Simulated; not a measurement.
# (AlP)3(BeTe)1 [001] superlattice, started as zinc blende: phonon inputs changed, part 2 of 2

Which inputs matter for the phonons of (AlP)3(BeTe)1 [001] superlattice, started as zinc blende, and which break the run?

DFT LDA, scalar-relativistic, plane waves, PAW.

So far. Step 2 (Zone-centre response): Before it was imposed, the acoustic sum rule was missed by 5.0e-5 eV/Å² and the charge sum rule by 0.0018 e. Small misses are needed for a sound result but don't prove that mesh and cutoff are converged. The lowest optical mode is real, 81.3 cm⁻¹.

The structure was built from a prototype and need not be the compound's stable phase.

In doubt: the program warns that the response may not be converged on this k-mesh (step 3), which bears on the force constants and all frequencies.

## Step 3: Test: a smaller cell

The change under test: a smaller cell. A smaller cell should stiffen most modes. Against the base run the input also has a 2×2×1 q mesh, no Raman tensors and a cap on SCF iterations.

Input file input.yaml:

```yaml
crystal:
  lattice:
    - [2.5962072513, 2.5962072513, 0.0]
    - [-2.5821458783, 2.5821458783, 0.0]
    - [0.0, 0.0, 10.4450462108]
  atoms:
    - { symbol: Al, position: [0.0, 0.0, 0.0143639906] }
    - { symbol: Al, position: [0.5, 0.5, 0.2608289606] }
    - { symbol: Al, position: [0.0, 0.0, 0.50668509] }
    - { symbol: Be, position: [0.5, 0.5, 0.7187921629] }
    - { symbol: P, position: [0.5, 1.0, 0.1337744766] }
    - { symbol: P, position: [0.0, 0.5, 0.3801707515] }
    - { symbol: P, position: [0.5, 1.0, 0.6287922619] }
    - { symbol: Te, position: [0.0, 0.5, 0.8565923057] }
kpoints:
  mp_grid: { grid: [8, 8, 2] }
hamiltonian:
  xc: lda
scf:
  occupations: { method: fixed }
  max_iter: 70
output:
  eigenvalues: true
phonons:
  method: dfpt
  dielectric: true
  rigid_motions: translations
  qmesh: [2, 2, 1]
  temperatures: { t_max: 1000, t_step: 50 }
  qpath:
    path:
      - [[0.0, 0.0, 0.0], [0.0, 0.5, 0.0], [0.5, 0.5, 0.0], [0.5, 0.0, 0.0], [0.0, 0.0, 0.0], [0.0, 0.0, -0.5], [0.0, 0.5, -0.5], [0.5, 0.5, -0.5], [0.5, 0.0, -0.5], [0.0, 0.0, -0.5]]
      - [[0.0, 0.5, 0.0], [0.0, 0.5, -0.5]]
      - [[0.5, 0.0, 0.0], [0.5, 0.0, -0.5]]
      - [[0.5, 0.5, 0.0], [0.5, 0.5, -0.5]]
    npoints: 10
```

Command:

```bash
> dft run input.yaml --threads 8 --pin off --max-ram 14336MiB --backend cpu --events-out ev --progress --plain --runs-dir out
```

Numbers of over 12 decimals in the logs are rounded to 6 here.

The program printed:

```text
Warning: phonons: the dynamical matrix that this run interpolates holds no multipole term above the dipole-dipole one, and a site of this crystal is no centre of inversion, so its interpolated transverse optical and acoustic branches and sound speeds can stay off near Gamma, and the density of states and the thermodynamics with them. What a run solves at a wave vector of phonons.qpoints, Gamma apart, where the deck admits one, is free of this, and under fd what a larger phonons.supercell samples
[...]
Crystal: 8 atoms, lattice volume = 140.043 Å³
Basis set: ecut = 420 eV, 2747 PW (Γ), exchange–correlation on 50×50×144 points (8 copies of the dense FFT grid, shifted against one another)
Bands: 29, of which v1, the nominal top of the filled ones, is band 21 counted from 1 (20 counted from 0)
Symmetry: 4 space group operations
k-points: 68 of 128 (irreducible under 1 space group operation, time reversal used)
[...]
SCF iter   1: F=—  HF=-10634.755679 eV  |F-HF|=—  |Δ(HF+E_count)|=         —  Δρ=4.42e-3  dr2=4.10e-2  ethr=1.77e-3  ⟨swp⟩=6.4  Hψ=8957  notcnv=0  defer=386
[...]
SCF iter   9: F=-10634.746379 eV  HF=-10634.746379 eV  |F-HF|=1.09e-11  |Δ(HF+E_count)|=  3.64e-11  Δρ=6.91e-8  dr2=1.12e-11  ethr=1.00e-12  ⟨swp⟩=19.3  Hψ=17392  notcnv=0
SCF 1 converged in 9 iterations: F = -10634.746379 eV  dr2 = 1.12e-11
[...]
Bands: 22, of which v1, the nominal top of the filled ones, is band 21 counted from 1 (20 counted from 0)
k-points: 72 of 576 (time reversal used)
[...]
Eigensolver: Dense (72 Hₖ)
SCF iter   1: F=—  HF=-10634.725718 eV  |F-HF|=—  |Δ(HF+E_count)|=         —  Δρ=1.59e-4  dr2=1.15e-5  ethr=1.00e-1
[...]
SCF iter   3: F=-10634.725722 eV  HF=-10634.725722 eV  |F-HF|=5.14e-9  |Δ(HF+E_count)|=   1.30e-6  Δρ=5.36e-6  dr2=3.74e-8  ethr=8.61e-9
SCF 1 converged in 3 iterations: F = -10634.725722 eV  dr2 = 3.74e-8
[...]
NSCF: frozen V_eff on 50 k-points
[...]
DFPT response loops at q = (0, -0.5, 0) (fractional): preconditioner auto → Resta (q_TF=auto, 2.232 Å⁻¹)  ε∞=11.5 (no band partly filled); β = 1.00, the filter's whole step (`scf.mixing.beta` (0.50) is not read by the response loops at its default; to damp them type it under 1.00, their step now; it binds the ground state too); Broyden in place of MSR1
[...]
SCF converged after 9 iterations
Free energy (F): -10634.746379 eV
[...]
Internal energy: -10634.746379 eV  (E = F + TS)
E sigma→0 (E₀):  -10634.746379 eV
Fermi energy:    7.731260 eV
[...]
--- Band table (eV; the first three rows and the last of 68) ---
  k-point 0: bands = [... 17 lower, 6.0954, 7.5946, 7.6734, 7.7313, 8.6006, 9.6309, 10.0834, 10.3291, ... 4 higher]
  k-point 1: bands = [... 17 lower, 6.7250, 6.9359, 7.1551, 7.3197, 8.8220, 9.3167, 9.9605, 10.4119, ... 4 higher]
  k-point 2: bands = [... 17 lower, 6.0078, 6.6910, 7.3840, 7.6551, 9.0020, 10.3795, 10.7053, 10.7642, ... 4 higher]
  k-point 67: bands = [... 17 lower, 4.4221, 4.4636, 4.5792, 4.9711, 9.1079, 9.7362, 10.2449, 10.4092, ... 4 higher]
[...]
ASR residual: 5.787e-5 → 0.000e0 eV/Å²; symmetrization residual: 2.804e-6 eV/Å²
[...]
ε∞ (high-frequency dielectric tensor):
        8.613489     0.026562     0.000000
        0.026562     8.613489    -0.000000
        0.000000    -0.000000     8.949950
  ε⁰ (static dielectric tensor: ions relaxed, cell fixed):
       10.688282    -0.702663    -0.000000
       -0.702663    10.688282     0.000000
       -0.000000     0.000000    10.423574
  ε⁰ − ε∞ (ionic part):
        2.074793    -0.729225    -0.000000
       -0.729225     2.074793     0.000000
       -0.000000     0.000000     1.473624
[...]
Born effective charges Z* (e; rows j = field, columns β = displacement):
    site 0:
         2.01268    0.07976   -0.00000
         0.07976    2.01268    0.00000
        -0.00000    0.00000    2.15987
    site 1:
         2.15670   -0.04723   -0.00000
        -0.04723    2.15670    0.00000
        -0.00000    0.00000    2.22258
    site 2:
         2.17053   -0.00893    0.00000
        -0.00893    2.17053    0.00000
        -0.00000    0.00000    2.21619
    site 3:
         1.14839    0.03525   -0.00000
         0.03525    1.14839    0.00000
         0.00000    0.00000    1.15097
    site 4:
        -2.16655    0.01905    0.00000
         0.01905   -2.16655    0.00000
        -0.00000    0.00000   -2.19460
    site 5:
        -2.15904    0.02717   -0.00000
         0.02717   -2.15904   -0.00000
        -0.00000   -0.00000   -2.23850
    site 6:
        -2.12140   -0.15906   -0.00000
        -0.15906   -2.12140   -0.00000
         0.00000   -0.00000   -1.90872
    site 7:
        -1.04132    0.05398   -0.00000
         0.05398   -1.04132    0.00000
        -0.00000    0.00000   -1.40779
  Z* charge neutrality: 8.279e-3 e pre-enforcement
  solved inside a basis spanned on kpoints, on 12×12×4 k-points, its susceptibility summed on 14×14×6: ε∞ is read to err by 3.3e-2, Z* by 1.9e-2 e (field_mesh: kpoints solves on kpoints); Z* is corrected for what the basis lacks
  optical modes at Γ without the LO–TO term, one row a degenerate level:
      ω (cm⁻¹)  modes    IR ((D/Å)²/amu)
         39.91      1             0.0679
         44.45      1             0.0005
         72.71      1             0.0299
         84.00      1             0.0000
        102.26      1             0.0002
        114.99      1             0.5263
        182.70      1             0.0120
[...]
optical modes at Γ + LO–TO along q̂ = [1.0000, 0.0000, 0.0000]:
      ω (cm⁻¹)  modes    IR ((D/Å)²/amu)
[...]
optical modes at Γ + LO–TO along q̂ = [0.0000, 1.0000, 0.0000]:
      ω (cm⁻¹)  modes    IR ((D/Å)²/amu)
[...]
optical modes at Γ + LO–TO along q̂ = [0.0000, 0.0000, 1.0000]:
      ω (cm⁻¹)  modes    IR ((D/Å)²/amu)
[...]
362.41      1             0.0083
        485.89      1             1.1884
        486.08      1             0.8202
        492.39      1             8.9967
        499.53      1             6.4404
        528.14      1             0.1377
        529.80      1             6.1673
        548.70      1             0.4868
        552.71      1            18.1573
        559.95      1            18.8974
        588.92      1             6.3000
        724.97      1             5.9255
--- Phonons (arbitrary-q DFPT): 4 irreducible q on the 2×2×1 mesh ---
  q = [0.0000, 0.0000, 0.0000] (star 1, of the zone-centre solve; hermiticity 2.81e-7, symmetrization 3.75e-8): -0.00 0.00 0.00 39.91 44.45 72.71 84.00 102.26 114.99 182.70 253.63 357.99 362.38 483.19 485.89 492.39 499.53 524.24 529.80 530.03 548.70 552.71 584.68 724.97
  q = [0.0000, -0.5000, 0.0000] (star 1, 16 solved perturbations in 944 linear systems a pass and spin channel, the states on 68 of 128 k-point pairs; hermiticity 3.47e-7, symmetrization 9.49e-13): 36.70 37.85 49.07 65.76 81.04 102.65 130.23 156.58 228.24 285.73 336.88 356.92 391.62 438.90 476.94 504.40 508.95 519.28 521.75 528.90 548.38 550.76 576.67 693.30
[...]
sum rule: each row above includes the acoustic sum rule's correction from the zone centre's row sums; it moved no ω² by more than (0.71 cm⁻¹)²
  mesh force constants: q→R imaginary residual 0.00e0; ASR residual 5.787e-5 → 0.000e0 eV/Å²; symmetrization residual 4.441e-15 eV/Å²
  interpolated dispersion: 125 rows × 24 modes
  density of states and harmonic sums: on the 18×18×6 q-mesh, interpolated from the force constants of a 2×2×1 supercell (with the dipole–dipole term)
  largest difference from the sums on the solved wave vectors: F 8.62e-2 eV, S 1.46e-4 and C_V 5.97e-5 eV/K
  zero-point energy: 0.504693 eV/cell   skipped modes (ω ≤ 0): 23, of them read as no rigid motion or as one in doubt: 20 (5.350e-2 modes/cell left out, lowest -24.95 cm⁻¹)   left out of the sums: 2.29e-3 of the cell's modes: C_V's classical limit lies that fraction below 3 k_B per atom; for a crystal, a wire or a layer, F and S can be off by more, and a phonons.interpolated_qmesh denser along its periods is the remedy for the sampling
```

Elapsed: 4.4 min, on 8 threads of Intel Xeon Platinum 8375C at 2.90GHz (Ice Lake), shared host; peak memory 1.6 GiB; 29 min of CPU time.

The run finished. A setting was moved off its sound value on purpose, so it serves as a test and not as the result.

The fault put into the input: a cell 5 % too short on each side.

## Step 4: Test: listed wavevectors

The change under test: listed wavevectors. Wavevectors can be solved one by one, with no interpolation. Against the base run the input also has no field response and no Raman tensors.

Input file input.yaml:

```yaml
crystal:
  lattice:
    - [2.7328497382, 2.7328497382, 0.0]
    - [-2.718048293, 2.718048293, 0.0]
    - [0.0, 0.0, 10.9947854851]
  atoms:
    - { symbol: Al, position: [0.0, 0.0, 0.0143639906] }
    - { symbol: Al, position: [0.5, 0.5, 0.2608289606] }
    - { symbol: Al, position: [0.0, 0.0, 0.50668509] }
    - { symbol: Be, position: [0.5, 0.5, 0.7187921629] }
    - { symbol: P, position: [0.5, 1.0, 0.1337744766] }
    - { symbol: P, position: [0.0, 0.5, 0.3801707515] }
    - { symbol: P, position: [0.5, 1.0, 0.6287922619] }
    - { symbol: Te, position: [0.0, 0.5, 0.8565923057] }
kpoints:
  mp_grid: { grid: [8, 8, 2] }
hamiltonian:
  xc: lda
scf:
  occupations: { method: fixed }
output:
  eigenvalues: true
phonons:
  method: dfpt
  qpoints: [[0.5, 0, 0], [0.5, 0.5, 0], [0.25, 0, 0]]
```

The program printed:

```text
[...]
Crystal: 8 atoms, lattice volume = 163.339 Å³
Basis set: ecut = 420 eV, 3237 PW (Γ), exchange–correlation on 54×54×150 points (8 copies of the dense FFT grid, shifted against one another)
Bands: 29, of which v1, the nominal top of the filled ones, is band 21 counted from 1 (20 counted from 0)
Symmetry: 4 space group operations
k-points: 50 of 128
[...]
SCF iter   1: F=—  HF=-10635.862513 eV  |F-HF|=—  |Δ(HF+E_count)|=         —  Δρ=4.34e-3  dr2=4.03e-2  ethr=1.77e-3  ⟨swp⟩=6.1  Hψ=6648  notcnv=0  defer=285
[...]
SCF iter  10: F=-10635.851312 eV  HF=-10635.851312 eV  |F-HF|=1.82e-12  |Δ(HF+E_count)|=  1.82e-12  Δρ=3.00e-8  dr2=2.76e-12  ethr=1.00e-12  ⟨swp⟩=18.1  Hψ=11977  notcnv=0
SCF 1 converged in 10 iterations: F = -10635.851312 eV  dr2 = 2.76e-12
[...]
SCF converged after 10 iterations
Free energy (F): -10635.851312 eV
[...]
Internal energy: -10635.851312 eV  (E = F + TS)
E sigma→0 (E₀):  -10635.851312 eV
Fermi energy:    5.887011 eV
[...]
--- Band table (eV; the first three rows and the last of 50) ---
  k-point 0: bands = [... 17 lower, 4.5273, 5.7901, 5.8547, 5.8870, 7.1445, 7.9338, 8.4146, 8.5380, ... 4 higher]
  k-point 1: bands = [... 17 lower, 5.0258, 5.0907, 5.4190, 5.5745, 7.3227, 7.6978, 8.3616, 8.6390, ... 4 higher]
  k-point 2: bands = [... 17 lower, 4.4441, 4.9525, 5.6162, 5.8339, 7.4495, 8.5731, 8.8711, 8.9881, ... 4 higher]
  k-point 49: bands = [... 17 lower, 3.1444, 3.1877, 3.2843, 3.7163, 7.5262, 8.1521, 8.4586, 8.5135, ... 4 higher]
--- Phonons (Γ-DFPT): 16 representative perturbations + reference (Σ response iterations 51) ---
  ASR residual: 1.931e-5 → 0.000e0 eV/Å²; symmetrization residual: 2.873e-6 eV/Å²
[...]
non-analytic LO–TO correction: not included (Born effective charges unavailable; polar crystals: no LO–TO splitting at Γ)
--- Phonons (arbitrary-q DFPT): 3 explicit q-points ---
  q = [0.5, 0, 0] (16 solved perturbations in 944 linear systems a pass and spin channel, the states on 68 of 128 k-point pairs; hermiticity 6.68e-7, symmetrization 5.05e-13): 63.39 76.70 93.43 100.92 115.57 131.20 148.80 151.76 193.03 251.86 298.52 304.67 305.64 396.68 396.91 403.75 409.00 414.74 421.11 424.60 434.29 454.74 468.07 576.47
[...]
```

Run time: 5.6 min. Hardware: 8 threads; peak memory 1.9 GiB; 36 min of CPU time.

This step gave:

- sum-rule residual before enforcement: 1.93e-5 eV/Å²

Frequencies (cm⁻¹) solved at each listed wavevector; negative means imaginary. Points related by symmetry give equal rows. Frequencies by wavevector, by row:

```csv
q in reciprocal lattice units,mode 1,mode 2,mode 3,mode 4,mode 22,mode 23,mode 24
0.5 0 0,63.4,76.7,93.4,100.9,454.7,468.1,576.5
0.5 0.5 0,94.7,100.2,110.8,141.3,433.3,465,555.6
0.25 0 0,54.5,80.1,89.3,95.4,478.7,485.5,575.9
```

Without the LO-TO term. Patterns of degenerate modes are one choice out of their space. The modes at Γ (shares of kinetic energy by element, %):

```csv
mode,frequency (cm⁻¹),symmetry,Al %,Be %,P %,Te %
1,0.0,acoustic,26,3,30,41
2,0.0,acoustic,26,3,30,41
3,0.0,acoustic,26,3,30,41
4,81.3,B2,24,3,25,48
5,82.6,B1,31,1,27,41
6,113.8,B2,49,0,47,4
7,116.1,B1,44,3,53,0
8,135.6,B2,51,0,47,2
9,148.2,B1,16,16,67,1
10,152.9,A1,24,0,28,48
11,213.8,A1,31,5,63,2
12,292.6,B1,83,0,1,17
13,305.6,A1,16,3,74,6
14,389.9,B2,17,70,9,4
15,393.4,B1,49,0,51,0
16,406.6,B1,52,0,48,0
17,414.1,A1,81,0,18,1
18,430.0,B2,36,19,44,1
19,437.2,B2,49,0,51,0
20,441.5,A1,54,9,36,0
21,453.7,A1,62,2,36,1
22,455.5,B2,49,5,45,0
23,506.0,A1,6,78,15,0
24,576.1,B1,0,77,23,0
```

Solved one by one, the lowest modes are 63.4 cm⁻¹ at q = (0.5, 0, 0), 94.7 cm⁻¹ at q = (0.5, 0.5, 0) and 54.5 cm⁻¹ at q = (0.25, 0, 0).

## Step 5: Summary of results

```json
{"highest optical mode at the zone centre (no LO-TO term), base": "576 cm⁻¹", "lowest optical zone-centre mode, base": "81.3 cm⁻¹", "highest optical mode at the zone centre (no LO-TO term), listed wavevectors": "576 cm⁻¹", "lowest optical zone-centre mode, listed wavevectors": "81.3 cm⁻¹"}
```

With a smaller cell the modes at Γ move by up to 148.8 cm⁻¹, and the result is not to be trusted. Solved one by one, the lowest modes are 63.4 cm⁻¹ at q = (0.5, 0, 0), 94.7 cm⁻¹ at q = (0.5, 0.5, 0) and 54.5 cm⁻¹ at q = (0.25, 0, 0). With the field response the log warns that the k mesh is coarse for the force constants too, so the frequencies may not be converged. Spin-orbit coupling is left out, which can matter for the heavy elements here. The starting cell was built on a prototype and not taken from a measurement, so the phase need not exist. These are harmonic frequencies at zero temperature: anharmonic shifts, linewidths and thermal expansion are left out.

[Logs are printed without paths, hosts, clocks, repeated set-up lines and the standing remarks that a program may print on its own settings, such as how far it seeks lower states.]

[Hosts, paths, dates, database ids (printed as entryN), source tags and the programs' standing remarks are cut or masked in the printed files.]
